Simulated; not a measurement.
## Screened interactions in RbFeCl3 (cubic perovskite) (Pm-3m)

Wanted: the parameters of a Hubbard-Kanamori model for RbFeCl3 (cubic perovskite) (Pm-3m).

Main program and level: unnamed code; non-magnetic LDA, then constrained RPA, plane waves, PAW.

The structure was built from a prototype and need not be the compound's stable phase.

## Step 1: Starting point

It takes space group Pm-3m (No. 221, cubic). The conventional cell has a = 4.608 Å, b = 4.608 Å, c = 4.608 Å, α = 90.00°, β = 90.00°, γ = 90.00°. Rb has 12 Cl at 3.26 Å nearest. Fe has 6 Cl at 2.30 Å nearest. Cl has 2 Fe at 2.30 Å and 4 Rb at 3.26 Å nearest. Farther neighbours and most contacts between anions are not listed.

The structure was relaxed with LDA. The structure type comes from a generator and need not be one that this composition takes. The structure was generated from a model, not taken from a measurement. The runs that relaxed it are not among those shown. The program's search for lower electronic states was switched off, so nothing shows that the state found is the lowest. The default PAW set here is soft_2. Its files were made with PBE.

## Step 2: LDA bands and orbital weights

This step: DFT, LDA, plane waves, PAW.

Contents of input.yaml:

```yaml
crystal:
  lattice:
    - [0.0, -4.60782608, 0.0]
    - [0.0, 0.0, 4.60782608]
    - [-4.60782608, 0.0, 0.0]
  atoms:
    - { symbol: Rb, position: [0.0, 0.0, 0.0] }
    - { symbol: Fe, position: [0.5, 0.5, 0.5] }
    - { symbol: Cl, position: [0.5, 0.5, 0.0] }
    - { symbol: Cl, position: [0.5, 0.0, 0.5] }
    - { symbol: Cl, position: [0.0, 0.5, 0.5] }
kpoints:
  mp_grid: { grid: [6, 6, 6] }
  band_path:
    path:
      - [[0.0, 0.0, 0.0], [0.0, 0.5, 0.0], [0.5, 0.5, 0.0], [0.0, 0.0, 0.0], [0.5, 0.5, 0.5], [0.0, 0.5, 0.0]]
      - [[0.5, 0.5, 0.5], [0.5, 0.5, 0.0]]
    npoints: 10
hamiltonian:
  xc: lda
scf:
  occupations: { method: gaussian, width: 0.08 }
  n_extra_bands: 19
  max_iter: 150
  lower_state_search: "off"
output:
  eigenvalues: true
  forces: true
  stress: true
  fatbands: true
  write_density: true
  write_potential: true
  elf: true
  volumetric_format: npy
```

Launch:

```
$ dft run input.yaml --threads 4 --pin off --max-ram 9216MiB --backend cpu --events-out ev --progress --plain --runs-dir out
```

Numbers of over 12 decimals in the logs are rounded to 6 here.

Output:

```text
scf.n_extra_bands = 19 over 23 filled bands (N_el = 46.0): the run solves 42 bands
Engine: dft, x86_64-unknown-linux-gnu
Pseudopotentials: kind: paw
Pseudopotential: Rb, paw, valence charge 9, recommended cutoff 420 eV (normal), Rb.paw
Pseudopotential: Fe, paw, valence charge 16, recommended cutoff 420 eV (normal), Fe.paw
Pseudopotential: Cl, paw, valence charge 7, recommended cutoff 420 eV (normal), Cl.paw
Functional definition: SPW92
  exchange = slater_x
  correlation = pw_c
Crystal: 5 atoms, lattice volume = 97.834 Å³
Basis set: ecut = 420 eV, 1935 PW (Γ)
Bands: 42, of which v1, the nominal top of the filled ones, is band 23 counted from 1 (22 counted from 0)
Symmetry: 48 space group operations
Space group: Pm-3m (ITA 221), of the structure as read, at distance tolerance 4.6e-5 Å
k-points: 20 of 216
Non-local potential: Rb, projectors of the file, l = 0: 3, l = 1: 2, l = 2: 2
Non-local potential: Fe, projectors of the file, l = 0: 3, l = 1: 2, l = 2: 3, l = 3: 1
Non-local potential: Cl, projectors of the file, l = 0: 2, l = 1: 2, l = 2: 2
PAW form: soft (Blöchl's): semilocal exchange-correlation on the pseudo side does not see the compensation charge
PAW frozen core: Rb, regenerated for the run's functional, and the local potential with it (the file was generated under x = pbe(κ = 0.804, μ = 0.219515), c = pbe(β = 0.066725))
PAW frozen core: Fe, regenerated for the run's functional, and the local potential with it (the file was generated under x = pbe(κ = 0.804, μ = 0.219515), c = pbe(β = 0.066725))
PAW frozen core: Cl, regenerated for the run's functional, and the local potential with it (the file was generated under x = pbe(κ = 0.804, μ = 0.219515), c = pbe(β = 0.066725))
PAW one-centre angular grid: Rb, 110 points (default); XC on 64 Gauss nodes
PAW one-centre angular grid: Fe, 590 points (default); XC on 64 Gauss nodes
PAW one-centre angular grid: Cl, 110 points (default); XC on 64 Gauss nodes
Initial density: superposition of atomic densities (neutral atoms: chi_scale 0, normalization atom), corrected by the library's trained network
Initial wavefunctions: pseudopotential atomic-orbital guess
Functional: x = slater, c = lda
SCF iter   1: F=—  HF=-10727.943802 eV  |F-HF|=—  |Δ(HF+E_count)|=         —  Δρ=9.36e-3  dr2=6.84e-2  ethr=1.77e-3  ⟨swp⟩=5.7  Hψ=3823  notcnv=0  defer=145
preconditioner: auto → LDOS  [metal: Δε(μ)=0.023 eV  Ē_g=14.797 eV  σ=0.080 eV  W_gap=0.16  n_scr=26 (ndim 8)  ℏωp=22.5 eV  f_vac=0.012  D(μ)=10.86/eV (n_scr^D=146)  β→1.0]
SCF iter   2: F=—  HF=-10727.929806 eV  |F-HF|=—  |Δ(HF+E_count)|=   1.40e-2  Δρ=5.32e-3  dr2=1.89e-2  ethr=1.49e-4  ⟨swp⟩=2.3  Hψ=1421  notcnv=0  defer=202
preconditioner: auto → Kerker (q_TF=auto, 2.406 Å⁻¹)  [metal: Δε(μ)=0.022 eV  Ē_g=14.828 eV  σ=0.080 eV  W_gap=0.15  n_scr=26 (ndim 8)  ℏωp=22.5 eV  f_vac=0.009  D(μ)=10.63/eV (n_scr^D=146)  β→0.5]
SCF iter   3: F=—  HF=-10727.933238 eV  |F-HF|=—  |Δ(HF+E_count)|=   3.43e-3  Δρ=7.64e-3  dr2=4.35e-2  ethr=4.11e-5  ⟨swp⟩=2.0  Hψ=1239  notcnv=0  defer=202  recentre
SCF iter   4: F=—  HF=-10727.926311 eV  |F-HF|=—  |Δ(HF+E_count)|=   6.93e-3  Δρ=1.46e-3  dr2=1.27e-3  ethr=4.11e-5  ⟨swp⟩=2.0  Hψ=1533  notcnv=0  defer=195
SCF iter   5: F=—  HF=-10727.926049 eV  |F-HF|=—  |Δ(HF+E_count)|=   2.62e-4  Δρ=2.14e-4  dr2=3.46e-5  ethr=2.75e-6  ⟨swp⟩=1.9  Hψ=706  notcnv=0  defer=195
SCF iter   6: F=—  HF=-10727.926056 eV  |F-HF|=—  |Δ(HF+E_count)|=   7.40e-6  Δρ=3.75e-5  dr2=3.11e-6  ethr=7.53e-8  ⟨swp⟩=2.6  Hψ=978  notcnv=0  defer=195
SCF iter   7: F=—  HF=-10727.926055 eV  |F-HF|=—  |Δ(HF+E_count)|=   7.17e-7  Δρ=2.14e-5  dr2=9.10e-7  ethr=6.77e-9  ⟨swp⟩=2.5  Hψ=983  notcnv=0  defer=195
SCF iter   8: F=-10727.926055 eV  HF=-10727.926055 eV  |F-HF|=3.21e-8  |Δ(HF+E_count)|=   2.99e-7  Δρ=4.52e-6  dr2=4.62e-8  ethr=2.17e-10  ⟨swp⟩=15.2  Hψ=6721  notcnv=0
SCF 1 converged in 8 iterations: F = -10727.926055 eV  dr2 = 4.62e-8
  greatest PAW one-centre occupation: 1.002 electrons in one spin orbital (limit 2), on the Fe atom at site 1 (counted from 0), in its partial waves of l = 1
NSCF: frozen V_eff on 62 k-points
SCF converged after 8 iterations
Free energy (F): -10727.926055 eV
Harris-Foulkes:  -10727.926055 eV  (|F-HF|=3.21e-8)
Internal energy: -10727.892563 eV  (E = F + TS)
E sigma→0 (E₀):  -10727.909309 eV
Entropy (-TS):   -0.033492 eV (-6.698 meV/atom)
Fermi energy:    7.745538 eV
--- Per-component energies (eV) ---
  E_band       = -413.064906
  E_kinetic    = 1032.879037
  E_local      = -4581.786570  (includes V_loc(G=0)·N_el)
  E_nonlocal   = 495.821368
  E_hartree    = 1814.778714
  E_xc         = -565.282522
  E_vxc        = -654.091218  (∫ρ·V_xc dr)
  E_paw        = -5706.551781  (= ΣΔE_a)
  E_vpaw       = -335.453942  (= ΣTr[D̂ρ^β])
  E_aug_tail   = 0.001101  (compensation charges beyond the density's cutoff)
  E_ewald      = -3218.996179
  E_core_change = 1.244270  (= ΣΔE_core)
  E_smearing   = -0.033492  (= −TS)
  E_closure    = 0.000000  (closes the sum)
  Σ components = -10727.926055   (vs F -10727.926055, Δ=0.00e0)
--- Forces (eV/Å), atoms counted from 1 ---
  atom   1  Rb     0.00000000     0.00000000     0.00000000
  atom   2  Fe    -0.00000000     0.00000000    -0.00000000
  atom   3  Cl    -0.00000000    -0.00000000     0.00000000
  atom   4  Cl    -0.00000000     0.00000000    -0.00000000
  atom   5  Cl    -0.00000000     0.00000000     0.00000000
  max |Σ_I F_I| component: 1.63e-28 eV/Å
--- Stress (GPa, compression-positive) ---
       -0.019604       0.000000      -0.000000
        0.000000      -0.019604      -0.000000
        0.000000       0.000000      -0.019604
  P = ⅓ Tr σ = -0.0196 GPa (-0.196 kbar)
--- Band table (eV; the first three rows and the last of 20) ---
  k-point 0: bands = [... 19 lower, 5.4177, 6.6546, 6.6546, 6.6546, 7.1589, 7.1589, 11.1260, 12.0877, ... 15 higher]
  k-point 1: bands = [... 19 lower, 5.2458, 6.6629, 7.0014, 7.0014, 7.1620, 7.5826, 11.5932, 12.4270, ... 15 higher]
  k-point 2: bands = [... 19 lower, 5.0601, 6.6796, 7.1670, 7.4930, 7.4930, 8.0328, 12.8488, 13.3767, ... 15 higher]
  k-point 19: bands = [... 19 lower, 5.8407, 7.9094, 7.9094, 7.9094, 10.1804, 10.1804, 12.9139, 13.0448, ... 15 higher]
```

Run time: 7.8 s. Hardware: 4 threads of Intel Xeon Platinum 8259CL at 2.50GHz (Skylake/Cascade Lake), shared host; peak memory 0.52 GiB.

This step gave:

```yaml
pressure: -0.01960 GPa
```

Electronic bands along the path, in eV, zero at the Fermi level:

```tsv
point	band 20	band 21	band 22	band 23	band 24	band 25	band 26	band 27
Γ	-2.33	-1.09	-1.09	-1.09	-0.59	-0.59	3.38	4.34
halfway	-2.60	-1.07	-0.58	-0.48	-0.48	0.10	4.41	5.09
X	-2.76	-1.06	-0.58	-0.05	-0.05	0.43	6.09	6.47
halfway	-2.49	-0.48	-0.27	-0.06	-0.04	1.38	6.70	6.75
M	-1.95	-0.21	-0.07	-0.07	0.07	2.42	7.17	7.22
halfway	-2.59	-0.49	-0.47	-0.36	-0.28	0.83	5.04	5.73
Γ	-2.33	-1.09	-1.09	-1.09	-0.59	-0.59	3.38	4.34
halfway	-2.52	-0.36	-0.28	-0.28	0.81	0.81	5.40	6.02
R	-1.90	0.16	0.16	0.16	2.43	2.43	5.17	5.30
halfway	-2.39	-0.28	-0.03	0.01	0.75	1.57	6.22	6.58
X	-2.76	-1.06	-0.58	-0.05	-0.05	0.43	6.09	6.47
jump to R	-1.90	0.16	0.16	0.16	2.43	2.43	5.17	5.30
halfway	-1.93	0.02	0.02	0.12	1.03	2.43	6.04	6.23
M	-1.95	-0.21	-0.07	-0.07	0.07	2.42	7.17	7.22
```

Of the projections kept (Fe 3d, Cl 3p), the largest for each band there; the rest of the weight can lie on other orbitals:

```tsv
point	band 20	band 21	band 22	band 23	band 24	band 25	band 26	band 27
Γ	Cl 3p 0.98	Fe 3d 0.96	Fe 3d 0.96	Fe 3d 0.96	Fe 3d 0.93	Fe 3d 0.93	-	Fe 3d 0.01
X	Cl 3p 0.99	Fe 3d 0.96	Fe 3d 0.93	Fe 3d 0.81	Fe 3d 0.81	Fe 3d 0.69	Cl 3p 0.07	Fe 3d 0.01
M	Cl 3p 1.00	Fe 3d 0.84	Fe 3d 0.83	Fe 3d 0.83	Fe 3d 0.88	Fe 3d 0.59	-	-
Γ	Cl 3p 0.98	Fe 3d 0.96	Fe 3d 0.96	Fe 3d 0.96	Fe 3d 0.93	Fe 3d 0.93	-	Fe 3d 0.01
R	Cl 3p 1.00	Fe 3d 0.85	Fe 3d 0.85	Fe 3d 0.85	Fe 3d 0.58	Fe 3d 0.58	-	-
X	Cl 3p 0.99	Fe 3d 0.96	Fe 3d 0.93	Fe 3d 0.81	Fe 3d 0.81	Fe 3d 0.69	Cl 3p 0.07	Fe 3d 0.01
```

Valence density in the ac plane at fractional y = 0.500, with atoms of Fe and Cl within 0.2 Å of it. It is the smooth field of the valence electrons, not physical close to the nuclei.

Ten steps, logarithmic in the rise over the least value, from '0' (0 e/Å³) to '9' (29 e/Å³), each cell a mean:
```
00012333431000
00001233321000
00001122210000
22101122110112
33211355421133
34322589741233
13322699842233
43311467631234
32111233211123
11000122110011
00001233221000
00002343331000
00012431331000
```
Columns run along a (4.6 Å), rows up along c (4.6 Å). Atoms in or near the plane, at fractional coordinates: Fe at (0.50, 0.50), Cl at (0.50, 0.00), Cl at (0.00, 0.50).

Electrostatic potential energy in the ac plane at fractional y = 0.500, with atoms of Fe and Cl within 0.2 Å of it. With pseudopotentials it is smooth inside the atoms' cores, unlike the true potential.

Ten even steps from '_' (-49 eV) to '@' (12 eV), each cell a mean:
```
@@@@@@@@%%==____..**@@@@@@@@
@@@@@@@@@@##==--++%%@@@@@@@@
@@@@@@@@@@@@%%##%%@@@@@@@@@@
%%%%@@@@@@%%####%%@@@@@@@@%%
--++%%@@%%**----==##@@%%##==
__..++%%##--____..++%%##==__
__..++%%##::______==%%##--__
..--##%%%%++::..--**%%%%++::
**##@@@@@@%%**++##%%@@@@%%##
@@@@@@@@@@@@%%%%%%@@@@@@@@@@
@@@@@@@@@@%%****##%%@@@@@@@@
@@@@@@@@%%++::..--##@@@@@@@@
@@@@@@@@##--____..++@@@@@@@@
```
Columns run along a (4.6 Å; values clipped at the 3rd and 97th percentile), rows up along c (4.6 Å). Atoms in or near the plane, at fractional coordinates: Fe at (0.50, 0.50), Cl at (0.50, 0.00), Cl at (0.00, 0.50).

## Step 3: Constrained RPA: Fe d, bands v3 to c2, 4×4×4 mesh, medium accuracy

Constrained RPA screens the interaction with every transition except those inside the target bands, which a later many-body model would treat itself.

This step: constrained RPA on LDA, plane waves, PAW.

input.yaml, the sections that differ from step 2:

```yaml
kpoints:
  mp_grid: { grid: [6, 6, 6] }
output:
  crpa:
    kmesh: [4, 4, 4]
    target_bands: [v3, c2]
    projections: [{ species: Fe, l: d, shell: 3 }]
  local_orbitals:
    kmesh: [8, 8, 8]
    orbitals: [{ species: Fe, l: d, shell: 3 }]
    window: { bands: [v3, c2] }
    seedname: lo
# crystal, hamiltonian, scf: as in step 2
```

Output:

```text
[...]
Crystal: 5 atoms, lattice volume = 97.834 Å³
Basis set: ecut = 420 eV, 1935 PW (Γ)
Bands: 42, of which v1, the nominal top of the filled ones, is band 23 counted from 1 (22 counted from 0)
Symmetry: 48 space group operations
[...]
k-points: 20 of 216
[...]
SCF iter   1: F=—  HF=-10727.943804 eV  |F-HF|=—  |Δ(HF+E_count)|=         —  Δρ=9.36e-3  dr2=6.84e-2  ethr=1.77e-3  ⟨swp⟩=5.7  Hψ=3823  notcnv=0  defer=145
[...]
SCF iter   8: F=-10727.926055 eV  HF=-10727.926055 eV  |F-HF|=3.22e-8  |Δ(HF+E_count)|=   2.99e-7  Δρ=4.52e-6  dr2=4.62e-8  ethr=2.17e-10  ⟨swp⟩=9.3  Hψ=4232  notcnv=0
SCF 1 converged in 8 iterations: F = -10727.926055 eV  dr2 = 4.62e-8
[...]
NSCF: frozen V_eff on 38 k-points
[...]
cRPA screening: q 1/64
cRPA screening: q 2/64
cRPA screening: q 8/64 (q-point 3)
cRPA screening: q 11/64 (q-point 6)
cRPA screening: q 23/64 (q-point 7)
cRPA screening: q 35/64 (q-point 11)
cRPA screening: q 38/64 (q-point 22)
cRPA screening: q 46/64 (q-point 23)
cRPA screening: q 58/64 (q-point 27)
cRPA screening: q 64/64 (q-point 43)
SCF converged after 8 iterations
Free energy (F): -10727.926055 eV
[...]
Internal energy: -10727.892563 eV  (E = F + TS)
E sigma→0 (E₀):  -10727.909309 eV
Entropy (-TS):   -0.033492 eV (-6.698 meV/atom)
Fermi energy:    7.745538 eV
[...]
--- Band table (eV; the first three rows and the last of 20) ---
  k-point 0: bands = [... 19 lower, 5.4177, 6.6546, 6.6546, 6.6546, 7.1589, 7.1589, 11.1260, 12.0877, ... 15 higher]
  k-point 1: bands = [... 19 lower, 5.2458, 6.6629, 7.0014, 7.0014, 7.1620, 7.5826, 11.5932, 12.4270, ... 15 higher]
  k-point 2: bands = [... 19 lower, 5.0601, 6.6796, 7.1670, 7.4930, 7.4930, 8.0328, 12.8488, 13.3767, ... 15 higher]
  k-point 19: bands = [... 19 lower, 5.8407, 7.9094, 7.9094, 7.9094, 10.1804, 10.1804, 12.9139, 13.0448, ... 15 higher]
--- cRPA (band scheme, projected local orbitals): target bands 21..25 (1-based), 5 Wannier function(s), 4×4×4 mesh, 50 bands' worth read of 55 solved, ecut_chi 136.0 eV, v(q+G=0) probe_charge, pair densities all_electron ---
  bands read: the sum over 50 bands ends inside a degenerate multiplet in 12 slots, whose members it reads at an even weight; the widest, k=2: bands 50 to 51 (counted from 1) at 1/2 each
  χ-basis size per q: N_G = 336..365
  window electrons = 6.0000, filled by tetrahedron_uncorrected; constrained ε̄⁻¹(q = 0, 0) head = 0.269539; min gauge Gram eig = 0.5843
  Kanamori averages over each shell's own Wannier functions (sites counted from 0, functions from 1):
    Site 1, 3D, 5 of 5 d orbitals (Wannier functions 1, 2, 3, 4, 5; wannier90's mr 1, 2, 3, 4, 5):
      screened: U = 4.1581 eV, U' = 3.2148 eV, J = 0.4632 eV
      screened d-shell averages: U_bar = F0 = 3.4035 eV, J_bar = 0.6518 eV
      screened, to within: U = 4.3e-3 eV, U' = 4.3e-3 eV, J = 6.1e-4 eV
      screened d-shell averages, to within: U_bar = 3.3e-3 eV, J_bar = 8.5e-4 eV
      bare: V = 18.1802 eV, V' = 16.9412 eV, J = 0.5901 eV
      bare d-shell averages: V_bar = F0 = 17.1890 eV, J_bar = 0.8379 eV
  Hermiticity witness max|P − P†| over intra, direct and exchange elements: 1.24e-14 eV (screened), 2.16e-19 eV (bare)
  Reality witness max|Im| over intra, direct and exchange elements: 1.67e-17 eV (screened), 8.05e-17 eV (bare)
```

It took 2.1 min on 4 threads; peak memory 0.82 GiB; 7.7 min of CPU time.

Numbers from this step:

| Property | Result |
| --- | --- |
| U | 4.158 eV |
| U prime (inter-orbital) | 3.215 eV |
| J | 0.4632 eV |
| bare V | 18.18 eV |
| bare J | 0.5901 eV |
| stated bound on U | 0.004242 eV |
| U over bare V | 0.2287 |
| electrons in the window | 6.000 |
| head of the constrained inverse dielectric matrix | 0.2695 |
| least eigenvalue of the projection's overlap | 0.5843 |
| target functions | 5 |
| bands in the sums | 50 |
| r.m.s. miss of the model bands | 7.35e-4 eV |
| width of the target bands | 3.526 eV |
| weight of the projected orbitals in the window | 0.8122 |

On the Fe d shell, screening brings the on-site interaction from 18.2 eV down to U = 4.16 eV.

Kanamori averages over each shell's functions. Crpa shells, by row:

```tsv
site	element	shell	orbitals	U (eV)	U' (eV)	J (eV)	bare V (eV)	bare V' (eV)	bare J (eV)	bound on U (eV)
2	Fe	3D	5	4.158	3.215	0.4632	18.18	16.94	0.5901	0.004242
```

Density-density elements U_iijj, eV. U matrix, by row:

```tsv
orbital	Fe2 dz2	Fe2 dxz	Fe2 dyz	Fe2 dx2-y2	Fe2 dxy
Fe2 dz2	3.901	3.358	3.358	2.861	2.997
Fe2 dxz	3.358	4.329	3.287	3.117	3.287
Fe2 dyz	3.358	3.287	4.329	3.117	3.287
Fe2 dx2-y2	2.861	3.117	3.117	3.901	3.478
Fe2 dxy	2.997	3.287	3.287	3.478	4.329
```

Exchange elements U_ijji, eV. J matrix, by row:

```tsv
orbital	Fe2 dz2	Fe2 dxz	Fe2 dyz	Fe2 dx2-y2	Fe2 dxy
Fe2 dz2	-	0.368	0.368	0.52	0.542
Fe2 dxz	0.368	-	0.519	0.484	0.519
Fe2 dyz	0.368	0.519	-	0.484	0.519
Fe2 dx2-y2	0.52	0.484	0.484	-	0.309
Fe2 dxy	0.542	0.519	0.519	0.309	-
```

Projected local orbitals of the target window. The electronic bands at the labelled points (eV, zero at the Fermi level; # counts the bands kept):

```tsv
point	#1	#2	#3	#4	#5
Γ	-1.09	-1.09	-1.09	-0.59	-0.59
halfway	-1.07	-0.58	-0.48	-0.48	0.10
X	-1.06	-0.58	-0.05	-0.05	0.43
halfway	-0.48	-0.27	-0.06	-0.04	1.38
M	-0.21	-0.07	-0.07	0.07	2.42
halfway	-0.49	-0.47	-0.36	-0.28	0.83
Γ	-1.09	-1.09	-1.09	-0.59	-0.59
halfway	-0.36	-0.28	-0.28	0.81	0.81
R	0.16	0.16	0.16	2.43	2.43
halfway	-0.28	-0.03	0.01	0.75	1.57
X	-1.06	-0.58	-0.05	-0.05	0.43
jump to R	0.16	0.16	0.16	2.43	2.43
halfway	0.02	0.02	0.12	1.03	2.43
M	-0.21	-0.07	-0.07	0.07	2.42
```

The same for Kohn-Sham, solved directly:

```tsv
point	#1	#2	#3	#4	#5
Γ	-1.09	-1.09	-1.09	-0.59	-0.59
X	-1.06	-0.58	-0.05	-0.05	0.43
M	-0.21	-0.07	-0.07	0.07	2.42
Γ	-1.09	-1.09	-1.09	-0.59	-0.59
R	0.16	0.16	0.16	2.43	2.43
X	-1.06	-0.58	-0.05	-0.05	0.43
R	0.16	0.16	0.16	2.43	2.43
M	-0.21	-0.07	-0.07	0.07	2.42
```

The first set of electronic bands as a text plot (rows in eV):

```
    2.4 |              **                    ****         *******
    2.2 |             *                          *
    2.1 |                *                  *    **
    1.9 |            *
    1.8 |                                          *       *
    1.6 |           *     *                *      * *
    1.5 |                                                   *
    1.3 |                                            *
    1.2 |                  **            **        *
    1.0 |          *                                  *      *
    0.9 |                    *
    0.7 |         *                     *           *  *
    0.6 |
    0.5 |      ***            *        *                **
    0.3 |     *                                      *        *
    0.2 |   **                              *******       *****
    0.0 |       **********     *     **    **     ********  *****
   -0.1 |      *    *********            **        *  **        *
   -0.3 |  * **    ************ *   *   *           *  *
   -0.4 | * *     *        *** **      **            *
   -0.6 |********* *          *  *** ***              * **
   -0.7 |  *      *            *     **
   -0.9 |                      **   *                  *
   -1.0 |*********              ****                    **
         Γ      X      M          Γ            R        X|R     M
```

Onsite levels, by row:

```tsv
orbital	level less Fermi level (eV)
Fe2 dz2	0.6879
Fe2 dxz	-0.2659
Fe2 dyz	-0.2659
Fe2 dx2-y2	0.6879
Fe2 dxy	-0.2659
```

Largest distinct elements between sites. Hoppings, by row:

```tsv
from	to	cell	distance (Å)	t (eV)
Fe2 dz2	Fe2 dz2	0 1 0	4.608	-0.4746
Fe2 dx2-y2	Fe2 dx2-y2	1 0 0	4.608	-0.3579
Fe2 dx2-y2	Fe2 dz2	1 0 0	4.608	-0.2021
Fe2 dxy	Fe2 dxy	1 0 0	4.608	-0.1323
Fe2 dz2	Fe2 dz2	0 0 -1	4.608	-0.1245
Fe2 dx2-y2	Fe2 dx2-y2	-1 0 1	6.516	0.0778
Fe2 dz2	Fe2 dz2	-1 1 0	6.516	0.0515
Fe2 dxz	Fe2 dxz	0 1 1	6.516	-0.0508
Fe2 dx2-y2	Fe2 dz2	1 -1 0	6.516	0.0455
Fe2 dz2	Fe2 dz2	0 -2 0	9.216	-0.0304
Fe2 dz2	Fe2 dz2	1 0 -1	6.516	-0.0273
Fe2 dxy	Fe2 dz2	1 0 1	6.516	-0.0246
```

(Part 1 of 2 ends here.)

[Paths, hosts, dates, memory and timing lines, banners, echoed tables and standing remarks are left out of the program output.]

[Logs are printed without paths, hosts, clocks, repeated set-up lines and the standing remarks that a program may print on its own settings, such as how far it seeks lower states.]

[Runs of the session that timed out or met a known fault of the program may be left out.]

[Hosts, paths, dates, database ids (printed as entryN), source tags and the programs' standing remarks are cut or masked in the printed files.]
